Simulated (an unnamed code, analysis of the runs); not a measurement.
# A defect in a wire: Mo wire along [111], 3 atoms a period, Fe placed on top of one Mo, part 2 of 2

What does the defect do to the conductance?

unnamed code; DFT PBE, plane waves, PAW; relaxation of a wire's period (the session's first sound run).

So far, channels at the energy nearest the Fermi level, one spin: step 3 (the perfect wire) 4.

## (5) Transmission

This step: DFT PBE, plane waves, PAW; transmission of a junction in a wire (unnamed code).

The cell is now read as a scatterer between two semi-infinite leads, named by two sites one period apart. The scattering states in its self-consistent potential are matched to the leads' states at each energy. One point across is taken, as for a wire in vacuum.

Contents of input.yaml:

```yaml
crystal:
  lattice:
    - [9.034, 0.0, 0.0]
    - [0.0, 9.38, 0.0]
    - [0.0, 0.0, 23.5331386786]
  atoms:
    - { symbol: Mo, position: [0.385824073, 0.380275258, 0.001697898] }
    - { symbol: Mo, position: [0.385824073, 0.619724742, 0.035339139] }
    - { symbol: Mo, position: [0.604758475, 0.5, 0.074074074] }
    - { symbol: Mo, position: [0.385824073, 0.380275258, 0.112809009] }
    - { symbol: Mo, position: [0.385824073, 0.619724742, 0.14645025] }
    - { symbol: Mo, position: [0.604758475, 0.5, 0.185185185] }
    - { symbol: Mo, position: [0.385824073, 0.380275258, 0.22392012] }
    - { symbol: Mo, position: [0.385824073, 0.619724742, 0.257561361] }
[... 16 atom lines left out ...]
    - { symbol: Mo, position: [0.385824073, 0.380275258, 0.890586787] }
    - { symbol: Mo, position: [0.385824073, 0.619724742, 0.924228028] }
    - { symbol: Mo, position: [0.604758475, 0.5, 0.962962963] }
    - { symbol: Fe, position: [0.1823521634, 0.4989997058, 0.4086521933], spin: 2.48 }
magnetization:
  spin_polarized: true
kpoints:
  mp_grid: { grid: [1, 1, 4] }
scf:
  occupations: { method: fermi_dirac, width: 0.05 }
hamiltonian:
  xc: pbe
output:
  transmission:
    e_range: [-1.5, 1.5]
    de: 0.05
    kmesh: [1, 1]
    reduced_basis: true
    leads: [[24, 0]]
  dos: { projected: true, e_range: [-4, 3] }
  write_potential: true
  write_density: true
  volumetric_format: npy
  elf: true
basis:
  ecutwfc: "340 eV"
```

Command:

```console
$ dft run input.yaml --threads 4 --pin off --max-ram 16384MiB --backend cpu --events-out ev --progress --plain --runs-dir out
```

Elapsed: 19 min, on 4 threads of Arm Neoverse V1, shared host; peak memory 5.7 GiB; 70 min of CPU time.

Numbers from this step:

```
energy at zero smearing                                       : -138224.2426 eV
total moment                                                  : 5.013 μB
absolute moment                                               : 7.537 μB
transmission at the energy nearest the Fermi level, spin up   : 2.829
transmission at the energy nearest the Fermi level, spin down : 3.468
channels at the energy nearest the Fermi level, spin up       : 3
channels at the energy nearest the Fermi level, spin down     : 6
step of the lead's Hamiltonian                                : 85 meV
```

Table of transmission by energy, zero at the Fermi level:

```
energy (eV)  spin up  spin down
      -1.50     2.99       3.21
      -1.40     3.53       3.02
      -1.35     3.38       3.01
      -1.25     2.18       1.98
      -1.20     2.44       1.95
      -1.10     2.33       1.86
      -1.00     2.21       1.46
      -0.95     3.62       1.04
      -0.85     3.78       2.85
      -0.75     3.76       3.32
      -0.70     3.75       3.45
      -0.60     3.75       3.44
      -0.55     3.73       3.40
      -0.45     5.34       4.42
      -0.35     5.16       4.23
      -0.30     4.98       4.20
      -0.20     3.86       3.56
      -0.10     4.06       2.81
      -0.05     4.29       2.80
       0.00     2.83       3.47
       0.05     4.59       1.92
       0.10     4.70       2.76
       0.15     4.89       4.10
       0.20     4.84       4.08
       0.30     4.53       4.05
       0.35     3.64       3.85
       0.40     4.52       3.48
       0.45     4.23       3.16
       0.55     3.66       2.49
       0.60     3.60       2.61
       0.70     3.55       2.66
       0.75     3.31       2.37
       0.85     3.94       2.90
       0.95     4.34       3.06
       1.00     4.29       3.04
       1.10     4.05       3.02
       1.20     3.74       2.72
       1.25     2.12       3.06
       1.35     3.75       2.01
       1.40     3.81       3.48
       1.50     4.02       3.82
```

Open channels of the lead against energy, zero at the Fermi level:

```
energy (eV)  spin up  spin down
      -1.50        5          5
      -1.40        5          5
      -1.35        5          5
      -1.25        3          3
      -1.20        3          3
      -1.10        3          3
      -1.00        3          3
      -0.95        5          3
      -0.85        5          5
      -0.75        5          5
      -0.70        5          5
      -0.60        5          5
      -0.55        5          5
      -0.45        7          7
      -0.35        7          7
      -0.30        6          7
      -0.20        5          6
      -0.10        6          5
      -0.05        5          6
       0.00        3          6
       0.05        6          3
       0.10        6          5
       0.20        6          7
       0.30        6          6
       0.35        4          6
       0.45        6          6
       0.55        4          4
       0.60        4          4
       0.70        4          4
       0.75        4          4
       0.85        5          4
       0.95        5          5
       1.00        5          5
       1.10        5          5
       1.20        5          4
       1.25        3          4
       1.35        5          3
       1.40        5          5
       1.50        5          5
```

Projected DOS an atom over height of the atomic layer and energy from the Fermi level.  broadened by a Gaussian of 0.15 eV, since few k-points sample the long cell.

Ten even steps from '_' (0.54 states/eV) to '@' (2.37 states/eV), each cell a mean:
```
====++====++--==****==++==****++==++====++--==++====++
----==------::----==--==--==------------------==----==
--------------------==++--==--------------::::::::::--
==================--++++==============================
****##++**##++++**++++++++++++++******++##****##****##
##########%%##******++++**##****%%%%##**%%####%%######
++******++******++**++++++**==**##**++******++****++**
====++++==++++++++++--**--++++++++====++++++==++++++++
------------::::==--..++..--==::::--------------------
::::....::......--::..==..::--....::::....::::::....::
______......__..::....--....::..__......______..__....
....::::..::..::::::::++..::::..::::..::::....::..::::
::::==::::------==----##::==--::==--::::==::::==::::==
++**##++++**++**##++==##==++**##****++++##**++##++++##
@@@@##%%@@##@@@@##****##**++%%@@%%##@@%%**@@@@##%%@@**
####**##%%##%%##**++**%%**==######**%%##++####**%%%%**
**********##**++**++++%%++++**++**##**##************##
--------------::..--==##==--::::::==--====----::::::::
..........________::::==--::__________............::..
______________....--++==**--..::______________________
::::::::::::::----==++::++==----::::::::::::::::::::::
====------------------__------------==----==----======
```
Columns: height of the atomic layer (Å) from 0.0400 to 22.7 (not evenly spaced); rows upwards: energy from the Fermi level (eV) from -3.98 to 1.47.

Site moment by element, in μB:

```
element  atoms  mean  spread (r.m.s.)  least  largest
     Mo     27  0.03             0.07  -0.16     0.16
     Fe      1  2.50             0.00   2.50     2.50
```

The atoms farthest from the mean of their element:

```
atom        x, y, z (Å)  site moment (μB)
 Mo9   5.46, 4.69, 6.97             -0.16
Mo21  5.46, 4.69, 17.43              0.16
Mo15  5.45, 4.70, 12.25             -0.09
 Mo8   3.49, 5.81, 6.06              0.11
Mo27  5.46, 4.69, 22.66             -0.06
Mo22  3.49, 3.57, 18.34             -0.05
 Mo3   5.46, 4.69, 1.74              0.11
 Mo2   3.49, 5.81, 0.83             -0.05
```

Spin density in the ca plane at fractional y = 0.499, with atoms of Mo and Fe within 0.2 Å of it.

Ten even steps from '0' (-0.1 e/Å³) to '9' (4.8 e/Å³), each cell a mean:
```
00000000000000000000000000000000000000000000
00000000000000000000000000000000000000000000
00000000000000000000000000000000000000000000
00000000000000000000000000000000000000000000
00000000000000000000000000000000000000000000
00000000000000000000000000000000000000000000
00000000000000000000000000000000000000000000
00000000000000000000000000000000000000000000
00000000000000000000000000000000000000000000
00000000000000000000000000000000000000000000
00000000000000000000000000000000000000000000
00000000000000000000000000000000000000000000
00000000000000000000000000000000000000000000
00000000000000000000000000000000000000000000
00000000000000000000000000000000000000000000
00000000000000000000000000000000000000000000
00000000000000000000000000000000000000000000
00000000000000000000001000000000000000000000
00000000000000000000036200000000000000000000
00000000000000000000159400000000000000000000
00000000000000000000024200000000000000000000
00000000000000000000000000000000000000000000
00000000000000000000000000000000000000000000
00000000000000000000000000000000000000000000
```
Columns run along c (16.0 Å, from fractional 0.07 to 0.75 of the cell), rows up along a (9.0 Å). Atoms in or near the plane, at fractional coordinates: Mo at (0.07, 0.60), Mo at (0.19, 0.60), Mo at (0.30, 0.60), Mo at (0.41, 0.61), Mo at (0.52, 0.60), Mo at (0.63, 0.60), Mo at (0.74, 0.60), Fe at (0.41, 0.18).

Valence density in the ca plane at fractional y = 0.499, with atoms of Mo and Fe within 0.2 Å of it. It is the smooth field of the valence electrons, not physical close to the nuclei.

Ten steps, logarithmic in the rise over the least value, from '0' (0 e/Å³) to '9' (27 e/Å³), each cell a mean:
```
00000000000000000000000000000000000000000000
00000000000000000000000000000000000000000000
00000000000000000000000000000000000000000000
00000000000000000000000000000000000000000000
00000000000000000000000000000000000000000000
00000000000000000000000000000000000000000000
22110112211011221111122110011221101122111112
54311245532123554211355421124543112455311245
66522356653235665322466642246665223666522356
66522366653235666322566642246665224666532366
65421256642124665212456532235654223566422256
33211233322122332211233321123332112333221223
22222222222222222211122211112222212222222222
11222221122222112222211122221122222111222221
11222221122222112222211122222112222111222221
11222211112221111222111122221112222111222211
11111111111111111111122211111111111111111111
00011000001110000111245321110000000000011000
00000000000000000011478731000000000000000000
00000000000000000001589841000000000000000000
00000000000000000001368620000000000000000000
00000000000000000000123210000000000000000000
00000000000000000000000000000000000000000000
00000000000000000000000000000000000000000000
```
Columns run along c (16.0 Å, from fractional 0.07 to 0.75 of the cell), rows up along a (9.0 Å). Atoms in or near the plane, at fractional coordinates: Mo at (0.07, 0.60), Mo at (0.19, 0.60), Mo at (0.30, 0.60), Mo at (0.41, 0.61), Mo at (0.52, 0.60), Mo at (0.63, 0.60), Mo at (0.74, 0.60), Fe at (0.41, 0.18).

Electrostatic potential energy in the ca plane at fractional y = 0.499, with atoms of Mo and Fe within 0.2 Å of it. With pseudopotentials it is smooth inside the atoms' cores, unlike the true potential.

Values in eV, 13 rows by 16 columns, each cell a mean:
```
  5   6   5   5   6   5   5   5   4   5   5   5   6   5   6   6
  5   5   5   5   5   5   5   5   5   5   5   5   5   5   5   5
  3   4   3   3   4   3   4   3   3   4   3   4   4   3   4   3
-11   1 -10  -6  -1 -13   0  -6 -10   1 -10  -4  -2 -12   0  -8
-56  -8 -51 -37 -16 -61 -15 -38 -51  -7 -55 -31 -21 -60 -11 -45
-56  -8 -51 -36 -16 -61 -15 -36 -50  -7 -55 -32 -22 -60 -11 -45
-11  -2 -10  -7  -3 -12  -2  -6  -9  -1 -11  -6  -3 -12  -2  -8
 -2  -7  -2  -4  -6  -1  -5  -2  -1  -5  -2  -4  -4  -2  -7  -3
  0  -4   0  -2  -3   0  -3  -1  -1  -3   0  -2  -2   0  -4  -1
  4   3   4   4   3   5   3 -12 -20   2   4   4   4   5   3   4
  6   6   6   6   6   6   4 -29 -44   2   6   6   6   6   6   6
  6   6   6   6   6   6   5 -12 -20   3   6   6   6   6   6   6
  6   6   6   6   6   6   5   2   2   4   6   6   6   6   6   6
```
Columns run along c (16.0 Å, from fractional 0.07 to 0.75 of the cell; values clipped at the 3rd and 97th percentile), rows up along a (9.0 Å). Atoms in or near the plane, at fractional coordinates: Mo at (0.07, 0.60), Mo at (0.19, 0.60), Mo at (0.30, 0.60), Mo at (0.41, 0.61), Mo at (0.52, 0.60), Mo at (0.63, 0.60), Mo at (0.74, 0.60), Fe at (0.41, 0.18).

The transmission at the computed energy nearest the Fermi level is 2.83 and 3.47 for spin up and down, with 3 spin-up and 6 spin-down channels open in the lead. The lead's Hamiltonian steps by 85.0 meV, which the program calls too much for a lead.

## (6) Landauer integrals

This step: Landauer integrals over the computed T(E), interpolated linearly between its energies (analysis of the runs above).

Conductance and thermopower are moments of T(E) over the thermal window; sliding the window along E stands for a gate that leaves T(E) rigid.

Numbers from this step:

```
conductance at 300 K, interpolated from T(E) : 3.321 G₀
thermopower at 300 K                         : -0.07831 μV/K
Lorenz number over L0                        : 1.066
spin polarisation of the transmission        : -10.14 %
```

T(E) held rigid; rough near sharp steps of T(E). The conductance at 300 K by shift of the leads' level:

shift of the leads' level (eV), conductance at 300 K (G₀) and a bar from the least value:
```
   -1.150       2.13 #
   -1.050       2.03 
   -1.000       2.09 #
   -0.900       2.99 ###########
   -0.850       3.28 ##############
   -0.750       3.51 #################
   -0.650       3.60 ##################
   -0.600       3.63 ##################
   -0.500       4.17 ########################
   -0.450       4.60 #############################
   -0.350       4.66 ##############################
   -0.300       4.46 ############################
   -0.200       3.73 ###################
   -0.100       3.42 ################
   -0.050       3.40 ################
    0.050       3.43 ################
    0.100       3.81 ####################
    0.200       4.40 ###########################
    0.300       4.19 #########################
    0.350       3.96 ######################
    0.450       3.50 #################
    0.500       3.09 ############
    0.600       3.09 ############
    0.650       3.12 ############
    0.750       2.92 ##########
    0.850       3.28 ##############
    0.900       3.54 #################
    1.000       3.65 ##################
    1.050       3.59 ##################
    1.150       3.34 ###############
```

T(E) held rigid; rough near sharp steps of T(E). The thermopower at 300 K by shift of the leads' level:

```
shift of the leads' level (eV)  thermopower at 300 K (μV/K)
                        -1.150                         2.28
                        -1.050                        0.175
                        -1.000                        -15.1
                        -0.900                        -19.7
                        -0.850                        -8.83
                        -0.750                        -3.54
                        -0.650                        -1.07
                        -0.600                        -3.29
                        -0.500                        -14.9
                        -0.450                        -8.87
                        -0.350                         4.06
                        -0.300                         8.94
                        -0.200                         12.9
                        -0.100                        0.712
                        -0.050                         2.44
                         0.050                        -10.4
                         0.100                        -15.9
                         0.200                        -1.97
                         0.300                         7.55
                         0.350                         6.85
                         0.450                         16.0
                         0.500                         11.3
                         0.600                        -1.89
                         0.650                         1.05
                         0.750                         2.53
                         0.850                        -13.3
                         0.900                        -7.28
                         1.000                         1.01
                         1.050                         2.98
                         1.150                         8.08
```

The two levels move by half the bias each and T(E) is held rigid. The current from the zero-bias T(E) by bias:

```
bias (V)  current from the zero-bias T(E) (μA)
   0.000                                     0
   0.100                                  26.0
   0.200                                  53.2
   0.300                                  82.1
   0.400                                   113
   0.500                                   145
   0.600                                   178
   0.700                                   212
   0.800                                   245
   0.900                                   277
   1.000                                   307
   1.100                                   334
   1.200                                   360
   1.300                                   386
   1.400                                   412
   1.500                                   438
   1.600                                   462
   1.700                                   487
   1.800                                   513
   1.900                                   537
   2.000                                   560
```

By hand, Mott's formula: S = −(π²k²T/3e) d ln T/dE, and π²k²T/3e = 7.33 μV/K × eV at 300 K. The computed T is 7.09 at -0.050 eV and 6.51 at +0.050 eV (both spins added), so d ln T/dE ≈ -0.854 per eV and S ≈ 6.26 μV/K, against -0.0783 from the integrals.

The thermopower is -0.0783 μV/K. The Lorenz ratio is 1.07, where the Wiedemann-Franz law gives 1. Moving the level by up to 0.1 eV either way gives -16 to 2.4 μV/K.

## (7) Summary of results

```
conductance, Fe placed on top of one Mo : 3.32 G₀
thermopower, Fe placed on top of one Mo : -0.0783 μV/K
```

**Reading.** Summed over the computed window, 70 % of the lead's open channels pass the defect; the conductance at 300 K is 3.32 G₀. The energy step of 0.05 eV was too wide for the program's own thermal average, so the values at 300 K come from a linear interpolation of T(E) and are rough where T(E) is steep. Transport is coherent and elastic here: the atoms are frozen, so scattering by vibrations plays no part. Adsorbates are named by the site where they were placed; the distances after each relaxation show where they ended. The free region is short: held atoms still bear up to 0.4 eV/Å after a relaxation. No search over magnetic orders was made; another may lie lower. In 1 run the program finds the step of the lead's Hamiltonian too large, so longer leads may change the transmission. The adsorbed Fe moved by 3.7 Å in the relaxation, so the site named is where it was put. A cutoff under the files' recommended one was taken to save time; its effect on T(E) was not tested here.

[Logs are printed without paths, hosts, clocks, repeated set-up lines and the standing remarks that a program may print on its own settings, such as how far it seeks lower states.]

[Hosts, paths, dates, database ids (printed as entryN), source tags and the programs' standing remarks are cut or masked in the printed files.]
